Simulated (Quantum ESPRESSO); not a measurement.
# Band extrema and thermoelectric coefficients of KCuBr2 (invented, CuAu-ordered zincblende type), part 7 of 8

How do electrons and holes move in KCuBr2 (invented, CuAu-ordered zincblende type)? Find the band edges, their curvature and the transport coefficients against doping.

Quantum ESPRESSO 7.5; DFT PBEsol, scalar-relativistic, plane waves, GBRV ultrasoft pseudopotentials.

So far. Step 4 (Ground state): At this level the gap is 1.26 eV on the k-mesh of the self-consistent run, which can miss the band edges. Step 6 (Bands along a path): The path shows an indirect gap of 1.22 eV (valence top between M and Γ, conduction bottom at Γ). The least direct gap is 1.27 eV. The relaxed cell has a = 4.331, c = 6.758 Å (conventional setting).

### 9. Effective masses

The curvature is taken from levels at small steps around each extremum, in 13 directions and at two step lengths.

The input, bands.in:

```
 &control
  verbosity = 'high'
    calculation='bands',
    prefix='x',
    outdir='./tmp',
    pseudo_dir='./pseudo',
 /
 &system
  nbnd = 31
    ibrav=0,
    nat=4,
    ntyp=3,
    ecutwfc=45.0,
    ecutrho=270.0,
    occupations='fixed',
 /
 &electrons
  diago_full_acc = .true.
  diago_thr_init = 1.0d-9
    conv_thr=1.0d-12,
    mixing_beta=0.7,
    electron_maxstep=100,
 /
ATOMIC_SPECIES
 K      39.0983  K.upf
 Cu     63.5460  Cu.upf
 Br     79.9040  Br.upf
CELL_PARAMETERS angstrom
     4.331006097    0.000000000    0.000000000
     0.000000000    4.331006097    0.000000000
     0.000000000    0.000000000    6.757714634
ATOMIC_POSITIONS crystal
 K      0.000000000   0.000000000   0.000000000
 Cu     0.500000000   0.500000000   0.500000000
 Br     0.000000000   0.500000000   0.326277765
 Br     0.500000000   0.000000000   0.673722235
K_POINTS crystal
 159
   0.000000000  0.000000000  0.000000000 1
   0.005514408  0.000000000  0.000000000 1
   0.000000000  0.005514408  0.000000000 1
   0.000000000  0.000000000  0.008604190 1
   0.003899275  0.003899275  0.000000000 1
   0.003899275 -0.003899275  0.000000000 1
   0.003899275  0.000000000  0.006084081 1
   0.003899275  0.000000000 -0.006084081 1
      [... 151 more points cut here ...]
```

The run is started by

```console
OMP_NUM_THREADS=1 mpirun -n 4 pw.x -nk 4 -in bands.in > bands.out
```

The log of the run:

```text
[banner, memory and clock lines left out]
Program PWSCF v.7.5

     Atomic positions and unit cell read from directory:
     ./tmp/x.save/

     Message from routine setup:
     using ibrav=0 with symmetry is DISCOURAGED, use correct ibrav instead

     G-vector sticks info

     bravais-lattice index     =            0
     lattice parameter (alat)  =       8.1844  a.u.
     unit-cell volume          =     855.4094 (a.u.)^3
     number of atoms/cell      =            4
     number of atomic types    =            3
     number of electrons       =        42.00
     number of Kohn-Sham states=           31
     kinetic-energy cutoff     =      45.0000  Ry
     charge density cutoff     =     270.0000  Ry
     Exchange-correlation= SLA  PW   PSX  PSC
                           (   1   4  10   8   0   0   0)

     celldm(1)=   8.184415  celldm(2)=   0.000000  celldm(3)=   0.000000
     celldm(4)=   0.000000  celldm(5)=   0.000000  celldm(6)=   0.000000

     crystal axes: (cart. coord. in units of alat)
               a(1) = (   1.000000   0.000000   0.000000 )
               a(2) = (   0.000000   1.000000   0.000000 )
               a(3) = (   0.000000   0.000000   1.560311 )

     reciprocal axes: (cart. coord. in units 2 pi/alat)
               b(1) = (  1.000000  0.000000  0.000000 )
               b(2) = (  0.000000  1.000000  0.000000 )
               b(3) = (  0.000000  0.000000  0.640898 )

     PseudoPot. # 1 for K  read from file:
     ./pseudo/K.upf
     Pseudo is Ultrasoft + core correction, Zval =  9.0
     Using radial grid of  841 points,  6 beta functions with:
                l(1) =   0
                l(2) =   0
                l(3) =   1
                l(4) =   1
                l(5) =   2
                l(6) =   2
     Q(r) pseudized with  6 coefficients,  rinner =    1.500   1.500   1.500
                                                       1.500   1.500

     PseudoPot. # 2 for Cu read from file:
     ./pseudo/Cu.upf
     Pseudo is Ultrasoft + core correction, Zval = 19.0
     Using radial grid of  867 points,  6 beta functions with:
                l(1) =   0
                l(2) =   0
                l(3) =   1
                l(4) =   1
                l(5) =   2
                l(6) =   2
     Q(r) pseudized with  8 coefficients,  rinner =    1.150   1.150   1.150
                                                       1.150   1.150

     PseudoPot. # 3 for Br read from file:
     ./pseudo/Br.upf
     Pseudo is Ultrasoft + core correction, Zval =  7.0
     Using radial grid of  879 points,  6 beta functions with:
                l(1) =   0
                l(2) =   0
                l(3) =   1
                l(4) =   1
                l(5) =   2
                l(6) =   2
     Q(r) pseudized with  8 coefficients,  rinner =    1.200   1.200   1.200
                                                       1.200   1.200

     atomic species   valence    mass     pseudopotential
     K                 9.00    39.09830     K ( 1.00)
     Cu               19.00    63.54600     Cu( 1.00)
     Br                7.00    79.90400     Br( 1.00)

      8 Sym. Ops. (no inversion) found

   Cartesian axes

     site n.     atom                  positions (alat units)
         1        K      tau(   1) = (   0.0000000   0.0000000   0.0000000  )
         2        Cu     tau(   2) = (   0.5000000   0.5000000   0.7801553  )
         3        Br     tau(   3) = (   0.0000000   0.5000000   0.5090946  )
         4        Br     tau(   4) = (   0.5000000   0.0000000   1.0512159  )

   Crystallographic axes

     site n.     atom                  positions (cryst. coord.)
         1        K      tau(   1) = (  0.0000000  0.0000000  0.0000000  )
         2        Cu     tau(   2) = (  0.5000000  0.5000000  0.5000000  )
         3        Br     tau(   3) = (  0.0000000  0.5000000  0.3262778  )
         4        Br     tau(   4) = (  0.5000000  0.0000000  0.6737222  )

     number of k points=   159
                       cart. coord. in units 2pi/alat
        k(    1) = (   0.0000000   0.0000000   0.0000000), wk =   0.0125786
        k(    2) = (   0.0055144   0.0000000   0.0000000), wk =   0.0125786
        k(    3) = (   0.0000000   0.0055144   0.0000000), wk =   0.0125786
        k(    4) = (   0.0000000   0.0000000   0.0055144), wk =   0.0125786
        k(    5) = (   0.0038993   0.0038993   0.0000000), wk =   0.0125786
        k(    6) = (   0.0038993  -0.0038993   0.0000000), wk =   0.0125786
        [...]

                       cryst. coord.
        k(    1) = (   0.0000000   0.0000000   0.0000000), wk =   0.0125786
        k(    2) = (   0.0055144   0.0000000   0.0000000), wk =   0.0125786
        k(    3) = (   0.0000000   0.0055144   0.0000000), wk =   0.0125786
        k(    4) = (   0.0000000   0.0000000   0.0086042), wk =   0.0125786
        k(    5) = (   0.0038993   0.0038993   0.0000000), wk =   0.0125786
        k(    6) = (   0.0038993  -0.0038993   0.0000000), wk =   0.0125786
        [...]

     Dense  grid:    64091 G-vectors     FFT dimensions: (  45,  45,  72)

     Smooth grid:    34939 G-vectors     FFT dimensions: (  36,  36,  60)

     Dynamical RAM for                 wfc:       2.06 MB

     Dynamical RAM for     wfc (w. buffer):       2.06 MB

     Dynamical RAM for           str. fact:       2.93 MB

     Dynamical RAM for           local pot:       0.00 MB

     Dynamical RAM for          nlocal pot:       4.79 MB

     Dynamical RAM for                qrad:       3.96 MB

     Dynamical RAM for          rho,v,vnew:       6.27 MB

     Dynamical RAM for           G-vectors:       3.93 MB

     Dynamical RAM for          h,s,v(r/c):       0.18 MB

     Dynamical RAM for          <psi|beta>:       0.03 MB

     Dynamical RAM for                 psi:       4.13 MB

     Dynamical RAM for                hpsi:       4.13 MB

     Dynamical RAM for                spsi:       4.13 MB

     Dynamical RAM for      wfcinit/wfcrot:       4.15 MB

     Dynamical RAM for           addusdens:      46.70 MB

     The potential is recalculated from file :
     ./tmp/x.save/charge-density

     Starting wfcs are   29 randomized atomic wfcs +    2 random wfcs

     Band Structure Calculation
     Davidson diagonalization with overlap

     Computing kpt #:     1  of    40 on this pool

     Computing kpt #:     2  of    40 on this pool

     Computing kpt #:     3  of    40 on this pool
     c_bands:  2 eigenvalues not converged

     Computing kpt #:     4  of    40 on this pool

     Computing kpt #:     5  of    40 on this pool
     c_bands:  2 eigenvalues not converged

     Computing kpt #:     6  of    40 on this pool

     Computing kpt #:     7  of    40 on this pool
     c_bands:  4 eigenvalues not converged

     Computing kpt #:     8  of    40 on this pool
     c_bands:  3 eigenvalues not converged

     Computing kpt #:     9  of    40 on this pool
     c_bands:  1 eigenvalues not converged

     Computing kpt #:    10  of    40 on this pool
     c_bands:  2 eigenvalues not converged

     Computing kpt #:    11  of    40 on this pool
     c_bands:  4 eigenvalues not converged

     Computing kpt #:    12  of    40 on this pool

     Computing kpt #:    13  of    40 on this pool
     c_bands:  2 eigenvalues not converged

     Computing kpt #:    14  of    40 on this pool
     c_bands:  5 eigenvalues not converged

     Computing kpt #:    15  of    40 on this pool
     c_bands:  2 eigenvalues not converged

     Computing kpt #:    16  of    40 on this pool
     c_bands:  3 eigenvalues not converged

[...]
c_bands:  2 eigenvalues not converged

[...]
c_bands:  1 eigenvalues not converged

[...]
c_bands:  3 eigenvalues not converged

[...]
c_bands:  3 eigenvalues not converged

[...]
c_bands:  1 eigenvalues not converged

[...]
Computing kpt #:    33  of    40 on this pool
     c_bands:  3 eigenvalues not converged

     Computing kpt #:    34  of    40 on this pool
     c_bands:  3 eigenvalues not converged

     Computing kpt #:    35  of    40 on this pool
     c_bands:  3 eigenvalues not converged

     Computing kpt #:    36  of    40 on this pool
     c_bands:  3 eigenvalues not converged

     Computing kpt #:    37  of    40 on this pool
     c_bands:  3 eigenvalues not converged

     Computing kpt #:    38  of    40 on this pool
     c_bands:  3 eigenvalues not converged

     Computing kpt #:    39  of    40 on this pool
     c_bands:  2 eigenvalues not converged

     Computing kpt #:    40  of    40 on this pool
     c_bands:  5 eigenvalues not converged

     ethr =  1.00E-09,  avg # of iterations =119.6

     End of band structure calculation

          k = 0.0000 0.0000 0.0000 (  4411 PWs)   bands (ev):

  -106.4639 -64.0928 -64.0402 -64.0402 -26.2337 -11.3584 -11.1384  -9.8174
    -9.8174  -9.5500  -0.3546   0.0492   0.0492   0.5711   1.2599   1.2599
     2.8111   2.9634   3.7865   3.7865   3.8147   5.0803   7.0028   8.4919
     8.9342  10.5892  11.3132  11.3132  11.5763  11.6346  11.6346

          k = 0.0055 0.0000 0.0000 (  4407 PWs)   bands (ev):

  -106.4639 -64.0928 -64.0402 -64.0402 -26.2337 -11.3583 -11.1384  -9.8174
    -9.8174  -9.5500  -0.3547   0.0491   0.0492   0.5711   1.2597   1.2599
     2.8112   2.9633   3.7849   3.7864   3.8158   5.0811   7.0032   8.4923
     8.9342  10.5890  11.3126  11.3131  11.5735  11.6343  11.6372

          k = 0.0000 0.0055 0.0000 (  4407 PWs)   bands (ev):

  -106.4639 -64.0928 -64.0402 -64.0402 -26.2337 -11.3583 -11.1384  -9.8174
    -9.8174  -9.5500  -0.3547   0.0491   0.0492   0.5711   1.2597   1.2599
     2.8112   2.9633   3.7849   3.7864   3.8158   5.0811   7.0032   8.4923
     8.9342  10.5890  11.3126  11.3131  11.5735  11.6343  11.6372

          k = 0.0000 0.0000 0.0055 (  4411 PWs)   bands (ev):

  -106.4639 -64.0928 -64.0402 -64.0402 -26.2337 -11.3586 -11.1382  -9.8174
    -9.8174  -9.5500  -0.3545   0.0492   0.0492   0.5709   1.2599   1.2599
     2.8111   2.9633   3.7865   3.7865   3.8145   5.0810   7.0030   8.4921
     8.9335  10.5886  11.3120  11.3120  11.5763  11.6359  11.6359

     [... levels at further points cut ...]
          k =-0.4682-0.5318-0.3523 (  4341 PWs)   bands (ev):

  -106.4638 -64.0927 -64.0403 -64.0403 -26.2242 -11.1137 -11.1084  -9.7919
    -9.7774  -9.7578  -1.3932  -0.0676   0.0935   0.7079   0.7234   1.2386
     2.7731   2.7902   2.8028   3.2060   3.3409   8.1526   8.1784   8.2961
     9.5948  10.7437  10.8367  11.4358  11.6345  12.4286  12.9817

     XML data file, pseudopotentials, collected wavefunctions
```

The job ended after 2.5 min (4 MPI ranks of Arm Neoverse V2, shared host; peak memory 0.11 GiB).

Numbers from this step:

```
gap                             : 1.214 eV
least direct gap at the extrema : 1.266 eV
```

Principal masses from central differences at 0.008 and 0.03 1/Å; none where several bands meet, where no mass tensor could be fitted or where the gap at the point is too small for a parabola; 0.04 and 0.08 1/Å away from Γ, extrapolated to zero step, since the plane-wave count jumps with k. Band extrema:

| band | point | k1 | k2 | k3 | valleys in the zone | degeneracy | E - E_VBM (eV) | direct gap there (eV) | m1 (m_e) | m2 (m_e) | m3 (m_e) | DOS mass of one valley (m_e) | conductivity mass (m_e) | non-parabolicity (1/eV) |
| --- | --- | --- | --- | --- | --- | --- | --- | --- | --- | --- | --- | --- | --- | --- |
| conduction | Γ | 0 | 0 | 0 | 1 | 1 | 1.214 | 1.266 | 0.305 | 0.305 | 0.344 | 0.318 | 0.317 | - |
| valence | Γ-M 0.16 | 0.0821 | 0.0821 | 0 | 4 | 1 | 0 | 1.533 | 1.69 | 1.78 | 4.2 | 2.33 | 2.16 | - |
| valence | A | -0.5 | -0.5 | -0.5 | 1 | 1 | -0.5222 | 4.826 | 6.17 | 9.18 | 9.18 | 8.04 | 7.9 | - |

Cartesian directions of the cell. Directional masses, by row:

| band | point | branch from the edge | offset from the edge (eV) | m along 100 (m_e) | m along 010 (m_e) | m along 001 (m_e) | m along 110 (m_e) | m along 101 (m_e) | m along 011 (m_e) | m along 111 (m_e) |
| --- | --- | --- | --- | --- | --- | --- | --- | --- | --- | --- |
| conduction | Γ | 1 | 0 | 0.305 | 0.305 | 0.344 | 0.305 | 0.324 | 0.324 | 0.317 |
| valence | Γ-M 0.16 | 1 | 0 | 1.73 | 1.73 | 4.2 | 1.69 | 2.45 | 2.45 | 2.11 |
| valence | A | 1 | 0 | 9.25 | 9.25 | 6.24 | 9.23 | 7.35 | 7.35 | 7.87 |

The band alignment (eV, zero at the valence-band maximum):

|  | energy (eV) |
| --- | --- |
| conduction Γ | 1.21 |
| valence Γ-M 0.16 | 0.00 |
| valence A | -0.52 |

The refined gap is 1.214 eV, 41 meV under the value on the ground-state mesh, which misses an extremum.

(Continued in part 8 of 8.)

[Launcher and loader lines and one remark on files are left out of these logs.]

[Logs are printed without paths, hosts, clocks, repeated set-up lines and the standing remarks that a program may print on its own settings, such as how far it seeks lower states.]

[Hosts, paths, dates, database ids (printed as entryN), source tags and the programs' standing remarks are cut or masked in the printed files.]
